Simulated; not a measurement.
# What MgSnO3 (model cell, started as cubic perovskite with Sn in the octahedra) distorts into

Which phase does MgSnO3 (model cell, started as cubic perovskite with Sn in the octahedra) fall into along its unstable mode, and how much energy does it gain?

Method: DFT PBEsol, scalar-relativistic, plane waves, PAW; PAW set soft_1.

Report form: the programs' logs are mostly left out.

The structure was built from a prototype and need not be the compound's stable phase.

**1. Set-up**

Symmetry: Pm-3m, No. 221, cubic system. The conventional cell has a = 3.986 Å, b = 3.986 Å, c = 3.986 Å, α = 90.00°, β = 90.00°, γ = 90.00°. Nearest to Mg lie 12 O at 2.82 Å. Nearest to Sn lie 6 O at 1.99 Å. O has 2 Sn at 1.99 Å nearest. Farther neighbours and most contacts between anions are not listed.

**2. Phonons on a q mesh**

The cell comes from relaxations at this level that are not shown. Stability and thermal properties need the whole zone. Linear response on a 2×2×2 q mesh gives force constants as far as a supercell of that size would, and the tensors from the zone-centre run are typed in so that the long-range dipole term is interpolated apart.

Contents of input.yaml:

```yaml
crystal:
  lattice:
    - [3.9858775945, 0.0, 0.0]
    - [0.0, 3.9858775945, 0.0]
    - [0.0, 0.0, 3.9858775945]
  atoms:
    - { symbol: Mg, position: [0.0, 0.0, 0.0] }
    - { symbol: Sn, position: [0.5, 0.5, 0.5] }
    - { symbol: O, position: [0.5, 0.5, 0.0] }
    - { symbol: O, position: [0.5, 0.0, 0.5] }
    - { symbol: O, position: [0.0, 0.5, 0.5] }
kpoints:
  mp_grid: { grid: [12, 12, 12] }
hamiltonian:
  xc: pbesol
  pseudopotentials: { kind: paw, paw: { folder: soft_1 }, xc_functional: pbe }
scf:
  occupations: { method: fixed }
output:
  eigenvalues: true
phonons:
  method: dfpt
  qmesh: [2, 2, 2]
  temperatures: { t_max: 1000, t_step: 50 }
  qpath:
    path:
      - [[0.0, 0.0, 0.0], [0.0, 0.5, 0.0], [0.5, 0.5, 0.0], [0.0, 0.0, 0.0], [0.5, 0.5, 0.5], [0.0, 0.5, 0.0]]
      - [[0.5, 0.5, 0.5], [0.5, 0.5, 0.0]]
    npoints: 10
  non_analytic_term:
    high_frequency_dielectric_tensor: [[4.2923, 0.0, 0.0], [0.0, 4.2923, 0.0], [0.0, 0.0, 4.2923]]
    born_effective_charges:
      - { species: Mg, tensor: [[2.6599, 0.0, 0.0], [0.0, 2.6599, 0.0], [0.0, 0.0, 2.6599]] }
      - { species: Sn, tensor: [[3.9691, 0.0, 0.0], [0.0, 3.9691, 0.0], [0.0, 0.0, 3.9691]] }
      - { species: O, tensor: [[-1.7405, 0.0, 0.0], [0.0, -1.7405, 0.0], [0.0, 0.0, -3.1479]] }
      - { species: O, tensor: [[-1.7405, 0.0, 0.0], [0.0, -3.1479, 0.0], [0.0, 0.0, -1.7405]] }
      - { species: O, tensor: [[-3.1479, 0.0, 0.0], [0.0, -1.7405, 0.0], [0.0, 0.0, -1.7405]] }
    source: "zone-centre run at this cell"
```

Run with:

```bash
$ dft run input.yaml --threads 8 --pin off --max-ram 16384MiB --backend cpu --events-out ev --progress --plain --runs-dir out
```

The job ended after 3.7 min (8 threads of Arm Neoverse V2, shared host; peak memory 1.6 GiB).

Numbers from this step:

| Item | Value |
| --- | --- |
| gap on the k-mesh | 0.9736 eV |
| volume per atom | 12.66 Å³ |
| sum-rule residual before enforcement | 5.87e-5 eV/Å² |
| lowest frequency on the path | -325.5 cm⁻¹ |
| point group | m-3m |
| highest frequency on the path or at a solved wavevector | 891.3 cm⁻¹ |
| highest optical mode at the zone centre (no LO-TO term) | 777.9 cm⁻¹ |
| lowest optical zone-centre mode | -249.3 cm⁻¹ |
| lowest mode on the q mesh (acoustic modes at Γ apart) | -325.4 cm⁻¹ |

Frequencies (cm⁻¹) solved at each irreducible wavevector; negative means imaginary. Frequencies by wavevector, by row:

| q in reciprocal lattice units | star | mode 1 | mode 2 | mode 3 | mode 4 | mode 13 | mode 14 | mode 15 |
| --- | --- | --- | --- | --- | --- | --- | --- | --- |
| 0 0 0 | 1 | -249.3 | -249.3 | -249.3 | -189 | 777.9 | 777.9 | 777.9 |
| 0 0 -0.5 | 3 | -227.1 | -227.1 | -151.2 | -151.2 | 779.2 | 779.2 | 834.2 |
| 0 -0.5 -0.5 | 3 | -322.9 | -242.7 | -242.7 | -144.8 | 651.6 | 781.6 | 864.8 |
| -0.5 -0.5 -0.5 | 1 | -325.4 | -325.4 | -325.4 | -223.1 | 649.7 | 649.7 | 891.2 |

Interpolated from a 2×2×2 q mesh, rough between the solved points, with the LO-TO term (at Γ the limit along the path; where Γ stands inside the path, tables give the limit on arrival). The phonon branches at the labelled points (cm⁻¹):

| point | branch 1 | branch 2 | branch 3 | branch 4 | branch 12 | branch 13 | branch 14 | branch 15 |
| --- | --- | --- | --- | --- | --- | --- | --- | --- |
| Γ | -249 | -249 | -189 | -189 | 316 | 778 | 778 | 858 |
| halfway | -239 | -239 | -170 | -167 | 333 | 778 | 778 | 847 |
| X | -227 | -227 | -151 | -151 | 360 | 779 | 779 | 834 |
| halfway | -279 | -222 | -204 | -202 | 369 | 704 | 780 | 863 |
| M | -323 | -243 | -243 | -145 | 362 | 652 | 782 | 865 |
| halfway | -261 | -223 | -220 | -174 | 345 | 729 | 780 | 867 |
| Γ | -249 | -249 | -189 | -189 | 316 | 778 | 778 | 858 |
| halfway | -251 | -251 | -248 | -185 | 358 | 727 | 727 | 884 |
| R | -326 | -326 | -326 | -223 | 349 | 650 | 650 | 891 |
| halfway | -275 | -274 | -228 | -218 | 371 | 690 | 725 | 884 |
| X | -227 | -227 | -151 | -151 | 360 | 779 | 779 | 834 |
| jump to R | -326 | -326 | -326 | -223 | 349 | 650 | 650 | 891 |
| halfway | -324 | -272 | -272 | -208 | 359 | 651 | 709 | 887 |
| M | -323 | -243 | -243 | -145 | 362 | 652 | 782 | 865 |

Symmetry leaves 4 wavevectors to solve. The lowest mode among them, the acoustic zeros apart, lies at q = (-0.5, -0.5, -0.5) and is imaginary, 325.4i cm⁻¹, so the energy falls along it.

**3. The mode frozen in, largest atomic shift 0 Å**

The mode followed lies at q = (-0.5, -0.5, -0.5) with frequency 325.5i cm⁻¹ and is 3-fold degenerate, the softest among the wavevectors solved. At small amplitude the distorted cell has space group no. 167 by a symmetry search on the positions. The undistorted cell that holds it gives the zero of energy on the same k mesh.

System of this step: MgSnO3 (model cell, started as cubic perovskite with Sn in the octahedra). The structure is cubic, space group Pm-3m (No. 221). Conventional cell: a = 3.986 Å, b = 3.986 Å, c = 3.986 Å, α = 90.00°, β = 90.00°, γ = 90.00°. Mg has 12 O at 2.82 Å nearest. Nearest to Sn lie 6 O at 1.99 Å. Nearest to O lie 2 Sn at 1.99 Å. Farther neighbours and most contacts between anions are not listed.

Contents of input.yaml:

```yaml
crystal:
  lattice:
    - [3.9858775945, 3.9858775945, 0.0]
    - [3.9858775945, 0.0, 3.9858775945]
    - [3.9858775945, 0.0, -3.9858775945]
  atoms:
    - { symbol: Mg, position: [0.0, 0.0, 0.0] }
    - { symbol: Mg, position: [0.0, 0.5, 0.5] }
    - { symbol: Sn, position: [0.5, 0.25, 0.75] }
    - { symbol: Sn, position: [0.5, 0.75, 0.25] }
    - { symbol: O, position: [0.5, 0.0, 0.0] }
    - { symbol: O, position: [0.5, 0.5, 0.5] }
    - { symbol: O, position: [0.0, 0.5, 0.0] }
    - { symbol: O, position: [0.0, 0.0, 0.5] }
    - { symbol: O, position: [0.5, 0.0, 0.5] }
    - { symbol: O, position: [0.5, 0.5, 0.0] }
kpoints:
  mp_grid: { grid: [6, 6, 6] }
hamiltonian:
  xc: pbesol
  pseudopotentials: { kind: paw, paw: { folder: soft_1 }, xc_functional: pbe }
scf:
  occupations: { method: gaussian, width: 0.02 }
output:
  forces: true
  stress: true
  eigenvalues: true
```

Wall time 1.2 s (8 threads); peak memory 0.6 GiB.

This step gave:

```
pressure                         : -6.86e-4 GPa
gap on the k-mesh                : 0.9737 eV
energy from the undistorted cell : 0 meV/atom
```

At this level the gap is 0.97 eV on the k-mesh of the self-consistent run, which can miss the band edges.

**4. The mode frozen in, largest atomic shift 0.6 Å**

The atoms are moved along the unstable eigenvector, the largest shift by 0.6 Å, with the cell fixed.

input.yaml, the sections that differ from step 3:

```yaml
crystal:
  lattice:
    - [3.9858775945, 3.9858775945, 0.0]
    - [3.9858775945, 0.0, 3.9858775945]
    - [3.9858775945, 0.0, -3.9858775945]
  atoms:
    - { symbol: Mg, position: [0.0, 0.0, 0.0] }
    - { symbol: Mg, position: [0.0, 0.5, 0.5] }
    - { symbol: Sn, position: [0.5, 0.25, 0.75] }
    - { symbol: Sn, position: [0.5, 0.75, 0.25] }
    - { symbol: O, position: [0.3935581792, 0.0, 0.0] }
    - { symbol: O, position: [0.6064418208, 0.5, 0.5] }
    - { symbol: O, position: [0.0, 0.6064418208, 0.0] }
    - { symbol: O, position: [0.0, -0.1064418208, 0.5] }
    - { symbol: O, position: [0.3935581792, 0.1064418208, 0.5] }
    - { symbol: O, position: [0.6064418208, 0.3935581792, 0.0] }
# kpoints, hamiltonian, scf, output: as in step 3
```

The job ended after 2.1 s (8 threads; peak memory 0.65 GiB; 14 s of CPU time).

This step gave:

```
pressure                         : -12.10 GPa
gap on the k-mesh                : 1.539 eV
energy from the undistorted cell : -389.1 meV/atom
```

The energy, extrapolated to zero smearing, is -389.09 meV/atom against the undistorted cell.

The run ends at a pressure of -12.10 GPa, with forces up to 1.0 eV/Å.

**5. Energy along the mode, all amplitudes (two of the runs are shown above)**

An imaginary frequency means negative curvature, so the energy should fall and then rise again as anharmonic terms take over.

Numbers from this step:

- depth at the lowest point sampled: 389.1 meV/atom
- largest atomic shift at that point: 0.6 Å

The energy from the parent by largest atomic shift:

| largest atomic shift (Å) | energy from the parent (meV/atom) |
| --- | --- |
| 0.000 | 0 |
| 0.040 | -2.98 |
| 0.080 | -11.8 |
| 0.140 | -35.2 |
| 0.220 | -82.6 |
| 0.320 | -160 |
| 0.450 | -274 |
| 0.600 | -389 |

Displacement at unit largest shift by atom:

| atom | x (Å) | y (Å) | z (Å) | size |
| --- | --- | --- | --- | --- |
| Mg1 | 0.000 | 0.000 | 0.000 | 0.000 |
| Mg2 | 0.000 | 0.000 | 0.000 | 0.000 |
| Sn3 | 0.000 | 0.000 | 0.000 | 0.000 |
| Sn4 | 0.000 | 0.000 | 0.000 | 0.000 |
| O5 | -0.707 | -0.707 | 0.000 | 1.000 |
| O6 | 0.707 | 0.707 | 0.000 | 1.000 |
| O7 | 0.707 | 0.000 | 0.707 | 1.000 |
| O8 | -0.707 | 0.000 | -0.707 | 1.000 |
| O9 | 0.000 | -0.707 | 0.707 | 1.000 |
| O10 | 0.000 | 0.707 | -0.707 | 1.000 |

The lowest of the steps tried is the last one, at 0.6 Å, 389 meV/atom below the parent; the bottom of the well need not coincide with a step.

**6. Relaxing from the distorted cell**

Starting from the lowest point found, all atoms and the cell are let go, so that strain and other modes of the same symmetry can join in.

input.yaml: that of step 4 with these lines changed.

```diff
@@ -22,3 +22,3 @@
 scf:
-  occupations: { method: gaussian, width: 0.02 }
+  occupations: { method: fixed }
 output:
@@ -27 +27,6 @@
   eigenvalues: true
+relax:
+  adjacent_minimum: "off"
+  f_tol: 0.002
+  max_steps: 120
+  cell: { stress_tol: 0.03 }
```

Run time: 20 s. Hardware: 8 threads; peak memory 0.68 GiB; 2.4 min of CPU time.

Relaxation path:

| step | energy less that of the first step (eV) | largest force component (eV/Å) | pressure (GPa) | volume (Å³) |
| --- | --- | --- | --- | --- |
| 1 | 0.0000 | 0.7365 | -12.10 | 126.65 |
| 2 | -0.9444 | 0.5925 | -2.72 | 117.26 |
| 3 | -1.0657 | 0.4297 | 7.44 | 111.74 |
| 4 | -1.2736 | 0.1411 | -0.35 | 115.47 |
| 5 | -1.2863 | 0.0028 | 0.01 | 115.28 |
| 6 | -1.2862 | 0.0016 | -0.02 | 115.32 |
| 7 | -1.2862 | 0.0000 | 0.00 | 115.30 |
| 8* | -1.2730 | 0.0002 | -0.26 | 115.30 |
| 9 | -1.2735 | 0.0002 | 0.01 | 115.14 |
| 10* | -1.2732 | 0.0002 | 0.00 | 115.14 |

Relaxation steps marked * repeat the geometry before them on a plane-wave basis chosen anew for their cell, so energy and pressure can jump there.

The run keeps the 12 symmetry operations that it works with, so distortions that break them were not tested.

| conventional cell, symmetrised | before | after | change |
| --- | --- | --- | --- |
| a (Å) | 5.637 | 5.372 | -4.7 % |
| b (Å) | 5.637 | 5.372 | -4.7 % |
| c (Å) | 13.807 | 13.819 | +0.1 % |
| volume (Å³/atom) | 12.66 | 11.51 | -9.1 % |

The atoms that moved most (Å, as changes of fractional coordinates times the final cell):

| atom | dx | dy | dz | length |
| --- | --- | --- | --- | --- |
| O7 | 0.109 | 0.000 | 0.109 | 0.154 |
| O8 | -0.109 | 0.000 | -0.109 | 0.154 |
| O6 | 0.109 | 0.109 | 0.000 | 0.154 |
| O9 | 0.000 | -0.109 | 0.109 | 0.154 |
| O5 | -0.109 | -0.109 | 0.000 | 0.154 |
| O10 | 0.000 | 0.109 | -0.109 | 0.154 |

Final coordinates:

```cif
data_structure
_symmetry_space_group_name_H-M 'P 1'
_symmetry_Int_Tables_number 1
_cell_length_a 5.3725
_cell_length_b 5.3725
_cell_length_c 5.5533
_cell_angle_alpha 90.000
_cell_angle_beta 61.071
_cell_angle_gamma 60.000
_cell_volume 115.14
loop_
_atom_site_label
_atom_site_type_symbol
_atom_site_fract_x
_atom_site_fract_y
_atom_site_fract_z
_atom_site_occupancy
Mg1 Mg 0.00000 0.00000 0.00000 1
Mg2 Mg 0.00000 0.50000 0.50000 1
Sn3 Sn 0.50000 0.25000 0.75000 1
Sn4 Sn 0.50000 0.75000 0.25000 1
O5 O 0.36483 0.00000 0.00000 1
O6 O 0.63517 0.50000 0.50000 1
O7 O 0.00000 0.63517 0.00000 1
O8 O 0.00000 0.86483 0.50000 1
O9 O 0.36483 0.13517 0.50000 1
O10 O 0.63517 0.36483 0.00000 1
```

This step gave:

* pressure: 0.003188 GPa
* gap on the k-mesh: 2.208 eV
* volume per atom: 11.51 Å³

The distorted start has space group R-3c; the relaxation ends in R-3c.

**7. The new phase in its own primitive cell**

The relaxed structure is symmetrised, reduced to its primitive cell and relaxed tightly, as its phonons need.

input.yaml, the sections that differ from step 6:

```yaml
crystal:
  lattice:
    - [2.6862485189, 1.5509063055, 4.6062347722]
    - [-2.6862485189, 1.5509063055, 4.6062347722]
    - [0.0, -3.101812611, 4.6062347722]
  atoms:
    - { symbol: Mg, position: [0.75, 0.75, 0.75] }
    - { symbol: Mg, position: [0.25, 0.25, 0.25] }
    - { symbol: Sn, position: [0.5, 0.5, 0.5] }
    - { symbol: Sn, position: [0.0, 0.0, 0.0] }
    - { symbol: O, position: [0.1148311513, 0.75, 0.3851688487] }
    - { symbol: O, position: [0.8851688487, 0.25, 0.6148311513] }
    - { symbol: O, position: [0.3851688487, 0.1148311513, 0.75] }
    - { symbol: O, position: [0.6148311513, 0.8851688487, 0.25] }
    - { symbol: O, position: [0.25, 0.6148311513, 0.8851688487] }
    - { symbol: O, position: [0.75, 0.3851688487, 0.1148311513] }
relax:
  adjacent_minimum: "off"
  f_tol: 0.001
  max_steps: 60
  cell: { stress_tol: 0.01 }
# kpoints, hamiltonian, scf, output: as in step 6
```

The job ended after 4.5 s (8 threads; peak memory 0.64 GiB).

Little changed from the start: no atom moved by 0.005 Å and no cell edge by 0.1 %.

Numbers from this step:

```
pressure           : 0.003192 GPa
direct gap on mesh : 2.226 eV
```

The largest force component left is 0.31 meV/Å and the pressure is 0.003 GPa, within the tolerances set. The cell now holds 11.51 Å³/atom.

**8. Summary of results**

| Item | Value |
| --- | --- |
| unstable mode of the parent | q = (-0.5, -0.5, -0.5), 326i cm⁻¹ |
| depth at the lowest point sampled | 389 meV/atom |
| largest atomic shift at that point | 0.6 Å |
| space group reached (within 0.01 Å) | R-3c |
| energy gained over the parent (first relaxation, on the mesh of the frozen mode) | 516 meV/atom |
| volume per atom, phase reached | 11.5 Å³ |
| gap on the k-mesh, phase reached | 2.21 eV |

**Reading.** Along this mode the structure falls into R-3c, 516 meV/atom below the parent. At the parent's cell the well is 389.1 meV/atom deep on the steps tried, with its lowest point at a shift of 0.6 Å. That is the last step tried, so the steps alone don't bracket the bottom of the well. Relaxing atoms and cell changes the gain by +127.32 meV/atom against the lowest step (energies at zero smearing). The modes of the phase reached were not computed on this path. Of the 4 patterns followed to their end from this parent, this one reaches the lowest energy. Each path keeps the symmetry of its pattern, so a lower phase may lie along a pattern not tried. The q mesh stands for a supercell only 8.0 Å across, so branches between the solved wavevectors are rough. Spin-orbit coupling is left out, which can matter for the heavy elements here. The PAW files were made for PBE and serve the other functionals too. The starting cell was built on a prototype and not taken from a measurement, so the phase need not exist.

[Logs are printed without paths, hosts, clocks, repeated set-up lines and the standing remarks that a program may print on its own settings, such as how far it seeks lower states.]

[Hosts, paths, dates, database ids (printed as entryN), source tags and the programs' standing remarks are cut or masked in the printed files.]
